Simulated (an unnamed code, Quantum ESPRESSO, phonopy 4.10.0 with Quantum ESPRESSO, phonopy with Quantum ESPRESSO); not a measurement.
# TlPbF3 (Pm-3m): converging finite-displacement phonons, part 2 of 3

Aim: how the phonons of TlPbF3 (Pm-3m) from displaced cells move with one setting, and at what cost.

Quantum ESPRESSO 7.5; DFT LDA, scalar-relativistic, plane waves, PseudoDojo norm-conserving pseudopotentials (first level; the others are named where they enter).

So far, highest optical zone-centre mode (no LO-TO term) (cm⁻¹): step 5 (from forces to phonons, shift 0.02 Å) 253; step 7 (displacement 0.001 Å) 252.

The structure was built from a prototype and need not be the compound's stable phase.

## Step 8: Side by side: Quantum ESPRESSO LDA PseudoDojo 68 (own cell), shift 0.02 A and Quantum ESPRESSO LDA PseudoDojo 68, shift 0.001 A

Modes are matched by rank at each shared wavevector, so modes of unlike symmetry can be paired where their order differs.

Numbers from this step:

```yaml
root_mean_square_difference: 1 cm⁻¹
largest_difference: 1.32 cm⁻¹
```

Mode numbers are those of the first run; the acoustic modes at Γ are left out. Frequencies side by side, by row:

```tsv
q (reciprocal lattice)	mode	Quantum ESPRESSO LDA PseudoDojo 68 (own cell), shift 0.02 A (cm⁻¹)	Quantum ESPRESSO LDA PseudoDojo 68, shift 0.001 A (cm⁻¹)
0 0 0	1	-128.1	-126.7
0 0 0	2	-128.1	-126.7
0 0 0	3	-128.1	-126.7
0 0 0	4	-99.96	-99.88
0 0 0	5	-99.96	-99.88
0 0 0	6	-99.96	-99.88
0 0 0	10	28.51	27.26
0 0 0	11	28.51	27.26
0 0 0	12	28.51	27.26
0 0 0	13	253.2	252.3
0 0 0	14	253.2	252.3
0 0 0	15	253.2	252.3
```

The largest difference on the solved modes is 1.32 cm⁻¹, 0.52 % of the first level's highest frequency.

## Step 9: Displaced cells, shift 0.005 Å

forces.py reads:

```python
import os
import numpy as np
from ase.io import read, write
from ase.calculators.espresso import Espresso, EspressoProfile
from glob import glob

def calculator(label):
    return Espresso(profile=EspressoProfile(command='mpirun -n 4 pw.x -nk 4', pseudo_dir=os.path.abspath('pseudo')), directory=label,
                    pseudopotentials={'Tl': 'Tl.upf', 'Pb': 'Pb.upf', 'F': 'F.upf'}, kpts=(6, 6, 6),
                    input_data=dict(ecutwfc=68.0, ecutrho=272.0, occupations='smearing', smearing='gaussian', degauss=0.002, conv_thr=1e-10,
                                    mixing_beta=0.7, electron_maxstep=200, tprnfor=True, tstress=False))

forces = []
for name in sorted(glob('POSCAR-*')):
    atoms = read(name, format='vasp')
    atoms.calc = calculator(name.replace('POSCAR', 'disp'))
    forces.append(atoms.get_forces())
    print(name, 'energy', round(atoms.get_potential_energy(), 6), 'eV  largest force', round(float(abs(forces[-1]).max()), 5), 'eV/A', flush=True)
np.save('forces.npy', np.array(forces))
```

POSCAR reads:

```
Tl Pb F 
 1.0000000000000000
     4.6764811999999978    0.0000000000000000    0.0000000000000000
     0.0000000000000000    4.6764811999999978    0.0000000000000000
     0.0000000000000000    0.0000000000000000    4.6764811999999978
 Tl  Pb  F  
   1   1   3
Direct
  0.0000000000000000  0.0000000000000000  0.0000000000000000
  0.5000000000000000  0.5000000000000000  0.5000000000000000
  0.5000000000000000  0.5000000000000000  0.0000000000000000
  0.5000000000000000  0.0000000000000000  0.5000000000000000
  0.0000000000000000  0.5000000000000000  0.5000000000000000
```

displace.py reads:

```python
import phonopy
from phonopy.interface.calculator import read_crystal_structure, write_supercells_with_displacements

cell, info = read_crystal_structure('POSCAR', interface_mode='vasp')
ph = phonopy.Phonopy(cell, supercell_matrix=[1, 1, 1], primitive_matrix='P')
ph.generate_displacements(distance=0.005)
write_supercells_with_displacements('vasp', ph.supercell, ph.supercells_with_displacements)
ph.save('phonopy_disp.yaml')
print(len(ph.supercells_with_displacements), 'displaced supercells of', len(ph.supercell), 'atoms')
```

Run with:

```sh
$ python displace.py
$ python forces.py
```

What it wrote:

```text
POSCAR-001 energy -5571.652301 eV  largest force 0.00404 eV/A
POSCAR-002 energy -5571.652219 eV  largest force 0.03041 eV/A
POSCAR-003 energy -5571.652276 eV  largest force 0.01694 eV/A
```

The largest force components lie between 0.0040 and 0.030 eV/Å; forces this small want a tight SCF.

## Step 10: From forces to phonons, shift 0.005 Å

phonons.py reads:

```python
import numpy as np
import phonopy

ph = phonopy.load('phonopy_disp.yaml', produce_fc=False, is_nac=False)
f = np.load('forces.npy')
ph.forces = f - f.mean(axis=1, keepdims=True)
ph.produce_force_constants()
ph.symmetrize_force_constants()
ph.run_qpoints([[0, 0, 0]])
print('THz', np.round(ph.qpoints.frequencies[0], 3))
ph.set_irreps([0, 0, 0], degeneracy_tolerance=0.05)
ph.show_irreps()
```

Run with:

```sh
$ python phonons.py
```

What it wrote:

```text
THz [-3.834 -3.834 -3.834 -2.996 -2.996 -2.996 -0.     0.     0.     0.857
  0.857  0.857  7.579  7.579  7.579]

-------------------------------
  Irreducible representations
-------------------------------
q-point: [0. 0. 0.]
Point group: m-3m
Point group at q-point: m-3m

Original rotation matrices:

     1         2         3         4         5         6
 --------  --------  --------  --------  --------  --------
  1  0  0  -1  0  0   0 -1  0   0  1  0  -1  0  0   1  0  0
  0  1  0   0 -1  0   1  0  0  -1  0  0   0 -1  0   0  1  0
  0  0  1   0  0 -1   0  0  1   0  0 -1   0  0  1   0  0 -1

     7         8         9        10        11        12
 --------  --------  --------  --------  --------  --------
[...]
13        14        15        16        17        18
 --------  --------  --------  --------  --------  --------
[...]
37        38        39        40        41        42
[...]
43        44        45        46        47        48
[...]
Transformation matrix:

 1.000  0.000  0.000
 0.000  1.000  0.000
[...]
C2        sgd       C3        S6        C4        S4
[...]
C3        S6        C2        sgd       C3        S6
[...]
C4        S4        C3        S6        C4        S4
[...]
C3        S6        C2        sgd       C3        S6
 --------  --------  --------  --------  --------  --------
[...]
C2        sgd       C3        S6        C4        S4
 --------  --------  --------  --------  --------  --------
[...]
0  0 -1   0  0  1   0  0 -1   0  0  1   0  0 -1   0  0  1
  0 -1  0   0  1  0  -1  0  0   1  0  0   0  1  0   0 -1  0

Character table:

  1 (  -3.834): T1u
    ( 3,   0.0) ( 3, 180.0) ( 1,   0.0) ( 1, 180.0) ( 1, 180.0) ( 1,   0.0)
    ( 1,   0.0) ( 1, 180.0) ( 1, 180.0) ( 1,   0.0) ( 1, 180.0) ( 1,   0.0)
    ( 1, 180.0) ( 1,   0.0) ( 1, 180.0) ( 1,   0.0) ( 0,   0.0) ( 0,   0.0)
[...]
4 (  -2.996): T2u
[...]
7 (  -0.000): T1u
[...]
10 (   0.857): T1u
[...]
13 (   7.579): T1u
[...]
( 0,   0.0) ( 0,   0.0) ( 1, 180.0) ( 1,   0.0) ( 0,   0.0) ( 0,   0.0)
    ( 1, 180.0) ( 1,   0.0) ( 0,   0.0) ( 0,   0.0) ( 1,   0.0) ( 1, 180.0)
```

The highest optical mode goes from 253.2 cm⁻¹ in the first run to 252.8 cm⁻¹ in the same cell.

## Step 11: The two compared: Quantum ESPRESSO LDA PseudoDojo 68 (own cell), shift 0.02 A and Quantum ESPRESSO LDA PseudoDojo 68, shift 0.005 A

Modes are paired by rank here, not by symmetry.

Worked out from the results:

```yaml
root_mean_square_difference: 0.22 cm⁻¹
largest_difference: 0.39 cm⁻¹
```

Mode numbers are those of the first run; the acoustic modes at Γ are left out. Frequencies side by side, by row:

```tsv
q (reciprocal lattice)	mode	Quantum ESPRESSO LDA PseudoDojo 68 (own cell), shift 0.02 A (cm⁻¹)	Quantum ESPRESSO LDA PseudoDojo 68, shift 0.005 A (cm⁻¹)
0 0 0	1	-128.1	-127.9
0 0 0	2	-128.1	-127.9
0 0 0	3	-128.1	-127.9
0 0 0	4	-99.96	-99.93
0 0 0	5	-99.96	-99.93
0 0 0	6	-99.96	-99.93
0 0 0	10	28.51	28.57
0 0 0	11	28.51	28.57
0 0 0	12	28.51	28.57
0 0 0	13	253.2	252.8
0 0 0	14	253.2	252.8
0 0 0	15	253.2	252.8
```

The largest difference on the solved modes is 0.39 cm⁻¹, 0.15 % of the first level's highest frequency.

## Step 12: Displaced cells, shift 0.05 Å

forces.py is that of step 9.

POSCAR is that of step 9.

displace.py, as its differences from that of step 9:

```diff
@@ -5,3 +5,3 @@
 ph = phonopy.Phonopy(cell, supercell_matrix=[1, 1, 1], primitive_matrix='P')
-ph.generate_displacements(distance=0.005)
+ph.generate_displacements(distance=0.05)
 write_supercells_with_displacements('vasp', ph.supercell, ph.supercells_with_displacements)
```

Run with:

```sh
$ python displace.py
$ python forces.py
```

What it wrote:

```text
POSCAR-001 energy -5571.65294 eV  largest force 0.04047 eV/A
POSCAR-002 energy -5571.644641 eV  largest force 0.30873 eV/A
POSCAR-003 energy -5571.650404 eV  largest force 0.17151 eV/A
```

The largest force components lie between 0.040 and 0.31 eV/Å.

## Step 13: From forces to phonons, shift 0.05 Å

phonons.py is that of step 10.

Run with:

```sh
$ python phonons.py
```

What it wrote:

```text
THz [-3.841 -3.841 -3.841 -3.001 -3.001 -3.001  0.     0.     0.     0.851
  0.851  0.851  7.643  7.643  7.643]

-------------------------------
  Irreducible representations
-------------------------------
q-point: [0. 0. 0.]
Point group: m-3m
Point group at q-point: m-3m

Original rotation matrices:

     1         2         3         4         5         6
 --------  --------  --------  --------  --------  --------
  1  0  0  -1  0  0   0 -1  0   0  1  0  -1  0  0   1  0  0
  0  1  0   0 -1  0   1  0  0  -1  0  0   0 -1  0   0  1  0
  0  0  1   0  0 -1   0  0  1   0  0 -1   0  0  1   0  0 -1

     7         8         9        10        11        12
 --------  --------  --------  --------  --------  --------
[...]
13        14        15        16        17        18
 --------  --------  --------  --------  --------  --------
[...]
37        38        39        40        41        42
[...]
43        44        45        46        47        48
[...]
Transformation matrix:

 1.000  0.000  0.000
 0.000  1.000  0.000
[...]
C2        sgd       C3        S6        C4        S4
[...]
C3        S6        C2        sgd       C3        S6
[...]
C4        S4        C3        S6        C4        S4
[...]
C3        S6        C2        sgd       C3        S6
 --------  --------  --------  --------  --------  --------
[...]
C2        sgd       C3        S6        C4        S4
 --------  --------  --------  --------  --------  --------
[...]
0  0 -1   0  0  1   0  0 -1   0  0  1   0  0 -1   0  0  1
  0 -1  0   0  1  0  -1  0  0   1  0  0   0  1  0   0 -1  0

Character table:

  1 (  -3.841): T1u
    ( 3,   0.0) ( 3, 180.0) ( 1,   0.0) ( 1, 180.0) ( 1, 180.0) ( 1,   0.0)
    ( 1,   0.0) ( 1, 180.0) ( 1, 180.0) ( 1,   0.0) ( 1, 180.0) ( 1,   0.0)
    ( 1, 180.0) ( 1,   0.0) ( 1, 180.0) ( 1,   0.0) ( 0,   0.0) ( 0,   0.0)
[...]
4 (  -3.001): T2u
[...]
7 (  -0.000): T1u
[...]
10 (   0.851): T1u
[...]
13 (   7.643): T1u
[...]
( 0,   0.0) ( 0,   0.0) ( 1, 180.0) ( 1,   0.0) ( 0,   0.0) ( 0,   0.0)
    ( 1, 180.0) ( 1,   0.0) ( 0,   0.0) ( 0,   0.0) ( 1,   0.0) ( 1, 180.0)
```

The highest optical mode goes from 253.2 cm⁻¹ in the first run to 254.9 cm⁻¹ in the same cell.

## Step 14: Side by side: Quantum ESPRESSO LDA PseudoDojo 68 (own cell), shift 0.02 A and Quantum ESPRESSO LDA PseudoDojo 68, shift 0.05 A

Modes are paired by rank here, not by symmetry.

Numbers from this step:

* root-mean-square difference: 0.87 cm⁻¹
* largest difference: 1.73 cm⁻¹

Mode numbers are those of the first run; the acoustic modes at Γ are left out. Frequencies side by side, by row:

```tsv
q (reciprocal lattice)	mode	Quantum ESPRESSO LDA PseudoDojo 68 (own cell), shift 0.02 A (cm⁻¹)	Quantum ESPRESSO LDA PseudoDojo 68, shift 0.05 A (cm⁻¹)
0 0 0	1	-128.1	-128.1
0 0 0	2	-128.1	-128.1
0 0 0	3	-128.1	-128.1
0 0 0	4	-99.96	-100.1
0 0 0	5	-99.96	-100.1
0 0 0	6	-99.96	-100.1
0 0 0	10	28.51	28.38
0 0 0	11	28.51	28.38
0 0 0	12	28.51	28.38
0 0 0	13	253.2	254.9
0 0 0	14	253.2	254.9
0 0 0	15	253.2	254.9
```

The largest difference on the solved modes is 1.73 cm⁻¹, 0.68 % of the first level's highest frequency.

## Step 15: Displaced cells, shift 0.1 Å

forces.py is that of step 12.

POSCAR is that of step 12.

displace.py, as its differences from that of step 12:

```diff
@@ -5,3 +5,3 @@
 ph = phonopy.Phonopy(cell, supercell_matrix=[1, 1, 1], primitive_matrix='P')
-ph.generate_displacements(distance=0.05)
+ph.generate_displacements(distance=0.1)
 write_supercells_with_displacements('vasp', ph.supercell, ph.supercells_with_displacements)
```

Run with:

```sh
$ python displace.py
$ python forces.py
```

What it wrote:

```text
POSCAR-001 energy -5571.654853 eV  largest force 0.08074 eV/A
POSCAR-002 energy -5571.620889 eV  largest force 0.64919 eV/A
POSCAR-003 energy -5571.644577 eV  largest force 0.35145 eV/A
```

The largest force components lie between 0.081 and 0.65 eV/Å.

## Step 16: From forces to phonons, shift 0.1 Å

phonons.py is that of step 13.

Run with:

```sh
$ python phonons.py
```

What it wrote:

```text
THz [-3.836 -3.836 -3.836 -3.017 -3.017 -3.017 -0.     0.     0.     0.848
  0.848  0.848  7.804  7.804  7.804]

-------------------------------
  Irreducible representations
-------------------------------
q-point: [0. 0. 0.]
Point group: m-3m
Point group at q-point: m-3m

Original rotation matrices:

     1         2         3         4         5         6
 --------  --------  --------  --------  --------  --------
  1  0  0  -1  0  0   0 -1  0   0  1  0  -1  0  0   1  0  0
  0  1  0   0 -1  0   1  0  0  -1  0  0   0 -1  0   0  1  0
  0  0  1   0  0 -1   0  0  1   0  0 -1   0  0  1   0  0 -1

     7         8         9        10        11        12
 --------  --------  --------  --------  --------  --------
[...]
13        14        15        16        17        18
 --------  --------  --------  --------  --------  --------
[...]
37        38        39        40        41        42
[...]
43        44        45        46        47        48
[...]
Transformation matrix:

 1.000  0.000  0.000
 0.000  1.000  0.000
[...]
C2        sgd       C3        S6        C4        S4
[...]
C3        S6        C2        sgd       C3        S6
[...]
C4        S4        C3        S6        C4        S4
[...]
C3        S6        C2        sgd       C3        S6
 --------  --------  --------  --------  --------  --------
[...]
C2        sgd       C3        S6        C4        S4
 --------  --------  --------  --------  --------  --------
[...]
0  0 -1   0  0  1   0  0 -1   0  0  1   0  0 -1   0  0  1
  0 -1  0   0  1  0  -1  0  0   1  0  0   0  1  0   0 -1  0

Character table:

  1 (  -3.836): T1u
    ( 3,   0.0) ( 3, 180.0) ( 1,   0.0) ( 1, 180.0) ( 1, 180.0) ( 1,   0.0)
    ( 1,   0.0) ( 1, 180.0) ( 1, 180.0) ( 1,   0.0) ( 1, 180.0) ( 1,   0.0)
    ( 1, 180.0) ( 1,   0.0) ( 1, 180.0) ( 1,   0.0) ( 0,   0.0) ( 0,   0.0)
[...]
4 (  -3.017): T2u
[...]
7 (  -0.000): T1u
[...]
10 (   0.848): T1u
[...]
13 (   7.804): T1u
[...]
( 0,   0.0) ( 0,   0.0) ( 1, 180.0) ( 1,   0.0) ( 0,   0.0) ( 0,   0.0)
    ( 1, 180.0) ( 1,   0.0) ( 0,   0.0) ( 0,   0.0) ( 1,   0.0) ( 1, 180.0)
```

The highest optical mode goes from 253 cm⁻¹ in the first run to 260 cm⁻¹ in the same cell.

## Step 17: Side by side: Quantum ESPRESSO LDA PseudoDojo 68 (own cell), shift 0.02 A and Quantum ESPRESSO LDA PseudoDojo 68, shift 0.1 A

Worked out from the results:

| Item | Value |
| --- | --- |
| root-mean-square difference | 3.58 cm⁻¹ |
| largest difference | 7.12 cm⁻¹ |

Optical modes, paired by symmetry label. Frequencies side by side, by row:

```tsv
q (reciprocal lattice)	mode	Quantum ESPRESSO LDA PseudoDojo 68 (own cell), shift 0.02 A (cm⁻¹)	Quantum ESPRESSO LDA PseudoDojo 68, shift 0.1 A (cm⁻¹)
0 0 0	1	-128.1	-128
0 0 0	2	-128.1	-128
0 0 0	3	-128.1	-128
0 0 0	4	-99.96	-100.6
0 0 0	5	-99.96	-100.6
0 0 0	6	-99.96	-100.6
0 0 0	10	28.51	28.28
0 0 0	11	28.51	28.28
0 0 0	12	28.51	28.28
0 0 0	13	253.2	260.3
0 0 0	14	253.2	260.3
0 0 0	15	253.2	260.3
```

The largest difference on the solved modes is 7.1 cm⁻¹, 2.8 % of the first level's highest frequency, on a mode that goes from 253 to 260 cm⁻¹.

[end of part 2 of 3]

[Host names and launcher messages were left out of these logs when they were recorded.]

[Logs are printed without paths, hosts, clocks, repeated set-up lines and the standing remarks that a program may print on its own settings, such as how far it seeks lower states.]

[Hosts, paths, dates, database ids (printed as entryN), source tags and the programs' standing remarks are cut or masked in the printed files.]
